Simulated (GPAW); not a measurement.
# Ballistic transport through an In chain with a Se atom on top of one atom, from relaxation to T(E)

Aim: the conductance of an In chain with a Se atom on top of one atom after relaxation, and whether geometry, basis or functional moves it most.

Program: GPAW 26.7.0. Level of theory: GPAW LCAO, PAW setups; relaxation of the junction within the symmetry of its start, lead ends held, in the first sound run; inputs show where later runs differ. Results are calculated unless marked as measured.

### 1. Starting point

The cell holds 14 atoms: 13 In and 1 Se. Its edges and angles: a = 9.000 Å, b = 9.000 Å, c = 38.350 Å, α = 90.0°, β = 90.0°, γ = 90.0°. Regions: left lead, 6 atoms (6 In); channel, 2 atoms (1 In and 1 Se); right lead, 6 atoms (6 In). Vacuum lies along a and b. The structure is stacked along c, and the current runs across the ab planes.

Structure file:

```cif
data_structure
_symmetry_space_group_name_H-M 'P 1'
_symmetry_Int_Tables_number 1
_cell_length_a 9.0000
_cell_length_b 9.0000
_cell_length_c 38.3500
_cell_angle_alpha 90.000
_cell_angle_beta 90.000
_cell_angle_gamma 90.000
_cell_volume 3106.35
loop_
_atom_site_label
_atom_site_type_symbol
_atom_site_fract_x
_atom_site_fract_y
_atom_site_fract_z
_atom_site_occupancy
In1 In 0.50000 0.50000 0.03846 1
In2 In 0.50000 0.50000 0.11538 1
In3 In 0.50000 0.50000 0.19231 1
In4 In 0.50000 0.50000 0.26923 1
In5 In 0.50000 0.50000 0.34615 1
In6 In 0.50000 0.50000 0.42308 1
In7 In 0.50000 0.50000 0.50000 1
Se8 Se 0.77286 0.50000 0.50000 1
In9 In 0.50000 0.50000 0.57692 1
In10 In 0.50000 0.50000 0.65385 1
In11 In 0.50000 0.50000 0.73077 1
In12 In 0.50000 0.50000 0.80769 1
In13 In 0.50000 0.50000 0.88462 1
In14 In 0.50000 0.50000 0.96154 1
```

### 2. Relaxing the atoms

Transmission follows bond lengths closely, so the atoms between the held lead ends are relaxed first, within whatever symmetry the start has.

run.py

```python
import json
from ase import Atoms
from ase.constraints import FixAtoms
from ase.optimize import BFGS
from gpaw import GPAW, FermiDirac

device = Atoms(
    ['In', 'In', 'In', 'In', 'In', 'In', 'In', 'Se', 'In', 'In', 'In', 'In', 'In', 'In'],
    positions=[
        [4.50000, 4.50000, 1.47500],
        [4.50000, 4.50000, 4.42500],
        [4.50000, 4.50000, 7.37500],
        [4.50000, 4.50000, 10.32500],
        [4.50000, 4.50000, 13.27500],
        [4.50000, 4.50000, 16.22500],
        [4.50000, 4.50000, 19.17500],
        [6.95570, 4.50000, 19.17500],
        [4.50000, 4.50000, 22.12500],
        [4.50000, 4.50000, 25.07500],
        [4.50000, 4.50000, 28.02500],
        [4.50000, 4.50000, 30.97500],
        [4.50000, 4.50000, 33.92500],
        [4.50000, 4.50000, 36.87500]],
    cell=[[9.0, 0.0, 0.0], [0.0, 9.0, 0.0], [0.0, 0.0, 38.35]],
    pbc=True)

device.set_constraint(FixAtoms([0, 1, 2, 3, 4, 9, 10, 11, 12, 13]))
device.calc = GPAW(mode='lcao', basis='dzp', xc='PBE', h=0.18,
                   kpts={'size': (1, 1, 2), 'gamma': True},
                   symmetry={'tolerance': 1e-3, 'extra_ids': [1, 1, 1, 1, 1, 0, 0, 0, 0, 1, 1, 1, 1, 1]},
                   occupations=FermiDirac(0.1), maxiter=250,
                   mixer=dict(beta=0.1, nmaxold=8, weight=100.0),
                   convergence=dict(density=0.0001), txt='relax.txt')
path = []
opt = BFGS(device, maxstep=0.15)
opt.attach(lambda: path.append((device.get_potential_energy(), device.positions.tolist(), device.get_forces().tolist())))
relaxed = bool(opt.run(fmax=0.05, steps=50))
json.dump(dict(relaxed=relaxed, path=path, positions=device.positions.tolist(), moments=device.get_magnetic_moments().tolist(),
               forces=device.get_forces(apply_constraint=False).tolist()), open('result.json', 'w'))
```

Started as:

```
$ OMP_NUM_THREADS=1 OPENBLAS_NUM_THREADS=1 python run.py
```

Log:

```text
Step          Energy          fmax
BFGS:    0      -19.987174        0.738505
BFGS:    1      -20.001851        0.597194
BFGS:    2      -20.047839        0.512440
BFGS:    3      -20.058819        0.634374
BFGS:    4      -20.101886        1.145269
BFGS:    5      -20.130371        1.000162
BFGS:    6      -20.309399        0.956257
BFGS:    7      -20.563760        1.215115
BFGS:    8      -20.788586        1.713323
BFGS:    9      -20.897803        2.004557
BFGS:   10      -20.955453        1.829488
BFGS:   11      -21.138537        1.036857
BFGS:   12      -21.174152        0.750738
BFGS:   13      -21.191463        0.572869
BFGS:   14      -21.203547        0.417391
BFGS:   15      -21.230614        0.170992
BFGS:   16      -21.241013        0.118299
BFGS:   17      -21.244769        0.044385
```

Elapsed: 16 min, on 1 thread of Arm Neoverse V1, shared host; peak memory 1.7 GiB.

The steps of the relaxation:

```csv
step,energy less that of the first step (eV),largest force (eV/Å)
1,0.0000,0.7385
2,-0.0146,0.5972
3,-0.0594,0.5124
4,-0.0707,0.6344
5,-0.1176,1.1453
6,-0.1472,1.0002
7,-0.3351,0.9563
8,-0.5987,1.2151
9,-0.8303,1.7133
10,-0.9428,2.0046
11,-1.0004,1.8295
12,-1.1819,1.0369
13,-1.2156,0.7507
14,-1.2309,0.5729
15,-1.2429,0.4174
16,-1.2707,0.1710
17,-1.2825,0.1183
18,-1.2869,0.0444
```

The atoms that moved most (Å):

```csv
atom,dx,dy,dz,length
In7,-1.022,0.000,0.000,1.022
In9,0.741,0.000,-0.435,0.859
In6,0.741,0.000,0.435,0.859
Se8,-0.543,0.000,0.000,0.543
```

The relaxation lowered the energy of the cell by 1.29 eV (energies extrapolated to zero smearing; the optimiser's log prints free energies). The largest force left on a free atom is 0.044 eV/Å.

### 3. Double-zeta polarised basis

The script solves lead and junction separately, takes H and S in the orbital basis, and joins semi-infinite leads through their self-energies; the dzp basis is the working standard.

This step: GPAW LCAO, PAW setups; Landauer transmission from Green's functions with principal layers (ASE), zero bias (GPAW 26.7.0).

run.py

```python
import json
import numpy as np
from ase import Atoms
from ase.transport.calculators import TransportCalculator
from gpaw import GPAW, FermiDirac
from gpaw.lcao.tools import get_lcao_hamiltonian
from scipy.linalg import eigh

# The junction with lead layers at both ends, along the third cell vector
device = Atoms(
    ['In', 'In', 'In', 'In', 'In', 'In', 'In', 'Se', 'In', 'In', 'In', 'In', 'In', 'In'],
    positions=[
        [4.50000, 4.50000, 1.47500],
        [4.50000, 4.50000, 4.42500],
        [4.50000, 4.50000, 7.37500],
        [4.50000, 4.50000, 10.32500],
        [4.50000, 4.50000, 13.27500],
        [5.24111, 4.50000, 16.66008],
        [3.47817, 4.50000, 19.17500],
        [6.41265, 4.50000, 19.17500],
        [5.24111, 4.50000, 21.68992],
        [4.50000, 4.50000, 25.07500],
        [4.50000, 4.50000, 28.02500],
        [4.50000, 4.50000, 30.97500],
        [4.50000, 4.50000, 33.92500],
        [4.50000, 4.50000, 36.87500]],
    cell=[[9.0, 0.0, 0.0], [0.0, 9.0, 0.0], [0.0, 0.0, 38.35]],
    pbc=True)

# One principal layer of the lead: the first 3 atoms of the device
lead = Atoms(
    ['In', 'In', 'In'],
    positions=[
        [4.50000, 4.50000, 1.47500],
        [4.50000, 4.50000, 4.42500],
        [4.50000, 4.50000, 7.37500]],
    cell=[[9.0, 0.0, 0.0], [0.0, 9.0, 0.0], [0.0, 0.0, 8.85]],
    pbc=True)

settings = dict(mode='lcao', basis='dzp', xc='PBE', h=0.2,
                occupations=FermiDirac(0.1), maxiter=250,
                mixer=dict(beta=0.1, nmaxold=8, weight=100.0),
                convergence=dict(density=0.0001))
energies = np.arange(-2, 2 + 1e-9, 0.025)
eta = 0.0001
n1, n2 = 1, 1
# k and -k transmit alike, so half of the mesh across the current serves
mesh = [(i, j) for i in range(n1) for j in range(n2) if (i, j) <= (-i % n1, -j % n2)]
weights = np.array([1 if (i, j) == (-i % n1, -j % n2) else 2 for i, j in mesh]) / (n1 * n2)

# [... helper functions left out ...]
fermi_lead = ground_state(lead, (1, 1, 13), 'lead.txt')
fermi_device = ground_state(device, (1, 1, 2), 'device.txt')
# [... loop over the mesh left out, but for ...]
        # Shift the lead onto the potential of the device's first layer
        shift = ((H[:, 0, 0] - H0[:, 0, 0]) / S0[0, 0]).real.mean()
# [...]
kT = 8.617333e-5 * 300
bias = [0.1, 0.2, 0.5, 1.0, 1.5, 2.0]
# [... integrals and printing left out ...]
```

Log:

```text
basis functions: device 312, principal layer 69
Fermi level: lead -2.2014 eV, device -2.1192 eV; lead shifted by 0.0025 eV
largest coupling past the next layer 1.88e-06 eV, largest misfit of the first layer 0.048 eV
  E-E_F (eV)   T (one spin)  channels
    -2.000    8.7248e-02    1.0000
    -1.975    2.4218e-02    1.0000
    -1.950    2.0492e-07    0.0000
    -1.925    6.0901e-08    0.0000
    -1.900    3.5033e-08    0.0000
    -1.875    2.6675e-08    0.0000
    -1.850    2.4581e-08    0.0000
    -1.825    2.6876e-08    0.0000
    -1.800    3.5666e-08    0.0000
    -1.775    6.2778e-08    0.0000
    -1.750    1.9968e-07    0.0000
    -1.725    1.6373e-02    0.0000
    -1.700    1.7222e-07    0.0000
    -1.675    3.8501e-08    0.0000
    -1.650    1.5984e-08    0.0000
    -1.625    8.6686e-09    0.0000
[...]
1.825    1.9298e+00    3.0000
     1.850    1.9434e+00    3.0000
     1.875    1.9604e+00    3.0000
     1.900    1.9554e+00    3.0000
     1.925    1.9421e+00    3.0000
     1.950    1.9200e+00    3.0000
     1.975    1.8906e+00    3.0000
     2.000    1.8559e+00    3.0000
conductance at 300 K: 0.9457 G0 a cell; thermopower -0.5552 uV/K
current from the zero-bias T(E) at 0.1 V: 7.3202 uA
current from the zero-bias T(E) at 0.2 V: 14.6 uA
current from the zero-bias T(E) at 0.5 V: 35.353 uA
current from the zero-bias T(E) at 1.0 V: 56.073 uA
current from the zero-bias T(E) at 1.5 V: 70.329 uA
current from the zero-bias T(E) at 2.0 V: 86.912 uA
```

Run time: 74 s. Hardware: 1 thread; peak memory 1.3 GiB.

Numbers from this step:

```
conductance                                             : 0.9457 G₀
largest coupling past the next principal layer          : 1.88e-6 eV
largest misfit of the first principal layer             : 0.04764 eV
shift that aligns the lead                              : 0.002517 eV
basis functions of the junction                         : 312
basis functions of a principal layer                    : 69
transmission at the Fermi level (one spin)              : 0.9483
open channels of the lead at the Fermi level (one spin) : 3
```

One spin. Transmission, zone mean against energy, zero at the Fermi level:

energy (eV), transmission, zone mean and a bar:
```
   -2.000       0.09 #
   -1.900       0.00 
   -1.800       0.00 
   -1.700       0.00 
   -1.600       0.00 
   -1.500       0.00 
   -1.400       0.00 
   -1.300       0.00 
   -1.200       0.03 
   -1.100       0.04 #
   -1.000       0.04 #
   -0.900       0.03 
   -0.800       0.01 
   -0.700       0.00 
   -0.600       0.00 
   -0.500       0.02 
   -0.400       0.11 ##
   -0.300       0.40 ######
   -0.200       0.98 ###############
   -0.100       0.93 ##############
    0.000       0.95 ###############
    0.100       0.94 ##############
    0.200       0.91 ##############
    0.300       0.87 #############
    0.400       0.82 ############
    0.500       0.77 ############
    0.600       0.73 ###########
    0.700       0.71 ###########
    0.800       0.67 ##########
    0.900       0.73 ###########
    1.000       1.32 ####################
    1.100       1.54 ########################
    1.200       1.53 #######################
    1.300       1.48 #######################
    1.400       1.45 ######################
    1.500       1.49 #######################
    1.600       1.59 ########################
    1.700       1.75 ###########################
    1.800       1.90 #############################
    1.875       1.96 ##############################
    1.900       1.96 ##############################
    2.000       1.86 ############################
```

Crossings of the lead's bands, unfolded to its shortest repeat. Table of open channels, zone mean by energy, zero at the Fermi level:

energy (eV), open channels, zone mean and a bar:
```
   -2.000       1.00 ##########
   -1.900       0.00 
   -1.800       0.00 
   -1.700       0.00 
   -1.600       0.00 
   -1.500       0.00 
   -1.400       0.00 
   -1.300       0.00 
   -1.200       1.00 ##########
   -1.100       1.00 ##########
   -1.000       1.00 ##########
   -0.900       1.00 ##########
   -0.800       1.00 ##########
   -0.700       1.00 ##########
   -0.600       1.00 ##########
   -0.500       1.00 ##########
   -0.400       1.00 ##########
   -0.300       1.00 ##########
   -0.200       1.00 ##########
   -0.100       3.00 ##############################
    0.000       3.00 ##############################
    0.100       3.00 ##############################
    0.200       3.00 ##############################
    0.300       3.00 ##############################
    0.400       3.00 ##############################
    0.500       3.00 ##############################
    0.600       3.00 ##############################
    0.700       3.00 ##############################
    0.800       3.00 ##############################
    0.900       3.00 ##############################
    1.000       3.00 ##############################
    1.100       3.00 ##############################
    1.200       3.00 ##############################
    1.300       3.00 ##############################
    1.400       3.00 ##############################
    1.500       3.00 ##############################
    1.600       3.00 ##############################
    1.700       3.00 ##############################
    1.800       3.00 ##############################
    1.900       3.00 ##############################
    2.000       3.00 ##############################
```

Not self-consistent under bias; the bias window is split evenly. The current through one cell, from the zero-bias transmission by bias:

```csv
bias (V),"current through one cell, from the zero-bias transmission (μA)"
0.100,7.32
0.200,14.6
0.500,35.4
1.000,56.1
1.500,70.3
2.000,86.9
```

Transmission of the three most open eigenchannels against energy, zero at the Fermi level:

```csv
energy (eV),channel 1,channel 2,channel 3
-2.000,0.0872,0,0
-1.900,3.5e-8,0,0
-1.800,3.6e-8,0,0
-1.700,1.7e-7,0,0
-1.600,5.5e-9,0,0
-1.500,2.2e-9,0,0
-1.400,2.4e-9,0,0
-1.300,1.4e-8,0,0
-1.200,0.0262,0,0
-1.100,0.0399,0,0
-1.000,0.0375,0,0
-0.900,0.0273,0,0
-0.800,0.0145,0,0
-0.700,0.00352,0,0
-0.600,5.6e-4,0,0
-0.500,0.0203,0,0
-0.400,0.107,0,0
-0.300,0.400,0,0
-0.200,0.981,5.9e-10,1.9e-11
-0.100,0.902,0.0244,0.00377
0.000,0.904,0.0362,0.00797
0.100,0.895,0.0396,0.00961
0.200,0.863,0.0401,0.0103
0.300,0.814,0.0406,0.0114
0.400,0.759,0.0429,0.0138
0.500,0.707,0.0465,0.0169
0.600,0.662,0.0524,0.0202
0.700,0.625,0.0610,0.0194
0.800,0.596,0.0728,0.00470
0.900,0.574,0.0888,0.0693
1.000,0.657,0.556,0.110
1.100,0.857,0.543,0.140
1.200,0.814,0.533,0.179
1.300,0.715,0.527,0.234
1.400,0.616,0.527,0.310
1.500,0.539,0.539,0.408
1.600,0.620,0.486,0.481
1.700,0.792,0.499,0.455
1.800,0.955,0.508,0.441
1.900,0.991,0.517,0.448
2.000,0.858,0.527,0.471
```

Couplings past the next layer reach 1.9e-6 eV, small enough to drop; the matrix elements of the cell's first layer differ from the bulk lead's by up to 0.048 eV. That layer keeps its own values in the calculation, and only beyond it is the lead taken as perfect. The Fermi levels of lead and junction count from different zeros of potential, one for each periodic cell; with both set to zero, the small remaining shift is what aligns them. By hand: G = 0.9457 × 77.48 μS = 73.3 μS, a resistance of 13.6 kΩ; at 0.1 V a linear junction would pass 7.33 μA, and the integral over the bias window gives 7.32 μA.

### 4. GPAW, szp: basis = "szp(dzp)"

The second zeta is dropped, the polarisation orbitals stay.

Edit run.py of step 3 so:

```diff
@@ -39,3 +39,3 @@
 
-settings = dict(mode='lcao', basis='dzp', xc='PBE', h=0.2,
+settings = dict(mode='lcao', basis='szp(dzp)', xc='PBE', h=0.2,
                 occupations=FermiDirac(0.1), maxiter=250,
```

Log:

```text
basis functions: device 191, principal layer 42
Fermi level: lead -2.3506 eV, device -2.2364 eV; lead shifted by 0.0032 eV
largest coupling past the next layer 1.86e-06 eV, largest misfit of the first layer 0.044 eV
  E-E_F (eV)   T (one spin)  channels
    -2.000    1.1447e-08    0.0000
    -1.975    8.6550e-09    0.0000
    -1.950    7.3656e-09    0.0000
    -1.925    6.9290e-09    0.0000
    -1.900    7.1702e-09    0.0000
    -1.875    8.2084e-09    0.0000
    -1.850    1.0595e-08    0.0000
    -1.825    1.6088e-08    0.0000
    -1.800    3.1798e-08    0.0000
    -1.775    1.1270e-07    0.0000
    -1.750    6.4550e-05    0.0000
    -1.725    1.3023e-07    0.0000
    -1.700    3.4365e-08    0.0000
    -1.675    2.0093e-08    0.0000
    -1.650    3.6514e-08    0.0000
    -1.625    7.5281e-10    0.0000
[...]
1.825    1.8773e+00    3.0000
     1.850    1.8866e+00    3.0000
     1.875    1.9009e+00    3.0000
     1.900    1.8940e+00    3.0000
     1.925    1.8788e+00    3.0000
     1.950    1.8554e+00    3.0000
     1.975    1.8253e+00    3.0000
     2.000    1.7904e+00    3.0000
conductance at 300 K: 0.95157 G0 a cell; thermopower -0.6948 uV/K
current from the zero-bias T(E) at 0.1 V: 7.3656 uA
current from the zero-bias T(E) at 0.2 V: 14.689 uA
current from the zero-bias T(E) at 0.5 V: 35.516 uA
current from the zero-bias T(E) at 1.0 V: 56.266 uA
current from the zero-bias T(E) at 1.5 V: 70.974 uA
current from the zero-bias T(E) at 2.0 V: 85.389 uA
```

Wall time 53 s (1 thread); peak memory 1.3 GiB.

This step gave:

```yaml
conductance: 0.9516 G₀
largest_coupling_past_the_next_principal_layer: 1.86e-6 eV
largest_misfit_of_the_first_principal_layer: 0.04433 eV
shift_that_aligns_the_lead: 0.003207 eV
basis_functions_of_the_junction: 191
basis_functions_of_a_principal_layer: 42
transmission_at_the_fermi_level_one_spin: 0.9541
```

One spin. The transmission, zone mean by energy, zero at the Fermi level:

energy (eV), transmission, zone mean and a bar:
```
   -2.000       0.00 
   -1.800       0.00 
   -1.600       0.00 
   -1.400       0.00 
   -1.200       0.01 
   -1.000       0.03 
   -0.800       0.01 
   -0.600       0.00 
   -0.400       0.10 ##
   -0.200       0.97 ###############
    0.000       0.95 ###############
    0.200       0.92 ###############
    0.400       0.82 #############
    0.600       0.75 ############
    0.800       0.73 ############
    1.000       0.78 ############
    1.200       1.40 ######################
    1.400       1.39 ######################
    1.600       1.55 ########################
    1.800       1.85 #############################
    1.875       1.90 ##############################
    2.000       1.79 ############################
```

Crossings of the lead's bands, unfolded to its shortest repeat. Table of open channels, zone mean by energy, zero at the Fermi level:

```csv
energy (eV),"open channels, zone mean"
-1.300,0
-1.200,1
-1.100,1
-1.000,1
-0.900,1
-0.800,1
-0.700,1
-0.600,1
-0.500,1
-0.400,1
-0.300,1
-0.200,1
-0.100,3
0.000,3
0.100,3
0.200,3
0.300,3
0.400,3
0.500,3
0.600,3
0.700,3
0.800,3
0.900,3
1.000,3
1.100,3
1.200,3
1.300,3
1.400,3
1.500,3
1.600,3
1.700,3
1.800,3
1.900,3
2.000,3
```

Not self-consistent under bias; the bias window is split evenly. The current through one cell, from the zero-bias transmission by bias:

```csv
bias (V),"current through one cell, from the zero-bias transmission (μA)"
0.100,7.37
0.200,14.7
0.500,35.5
1.000,56.3
1.500,71.0
2.000,85.4
```

The transmission of the three most open eigenchannels by energy, zero at the Fermi level:

```csv
energy (eV),channel 1,channel 2,channel 3
-1.300,2.6e-9,0,0
-1.200,0.00924,0,0
-1.100,0.0265,0,0
-1.000,0.0284,0,0
-0.900,0.0220,0,0
-0.800,0.0121,0,0
-0.700,0.00288,0,0
-0.600,6.4e-4,0,0
-0.500,0.0196,0,0
-0.400,0.102,0,0
-0.300,0.385,0,0
-0.200,0.973,3.1e-10,1.2e-11
-0.100,0.905,0.0247,0.00472
0.000,0.907,0.0366,0.0101
0.100,0.899,0.0405,0.0126
0.200,0.867,0.0412,0.0139
0.300,0.817,0.0419,0.0160
0.400,0.759,0.0444,0.0205
0.500,0.705,0.0484,0.0276
0.600,0.659,0.0550,0.0388
0.700,0.622,0.0643,0.0533
0.800,0.592,0.0770,0.0612
0.900,0.568,0.0942,0.0242
1.000,0.550,0.117,0.113
1.100,0.613,0.536,0.148
1.200,0.687,0.525,0.190
1.300,0.623,0.517,0.248
1.400,0.544,0.515,0.328
1.500,0.526,0.480,0.429
1.600,0.626,0.483,0.436
1.700,0.805,0.492,0.410
1.800,0.961,0.496,0.398
1.900,0.989,0.501,0.404
2.000,0.858,0.508,0.424
```

The conductance, 0.952 G₀, lies 0.6 % above that of the dzp run.

[end of part 1 of 2]

[Logs are printed without paths, hosts, clocks, repeated set-up lines and the standing remarks that a program may print on its own settings, such as how far it seeks lower states.]

[Hosts, paths, dates, database ids (printed as entryN), source tags and the programs' standing remarks are cut or masked in the printed files.]
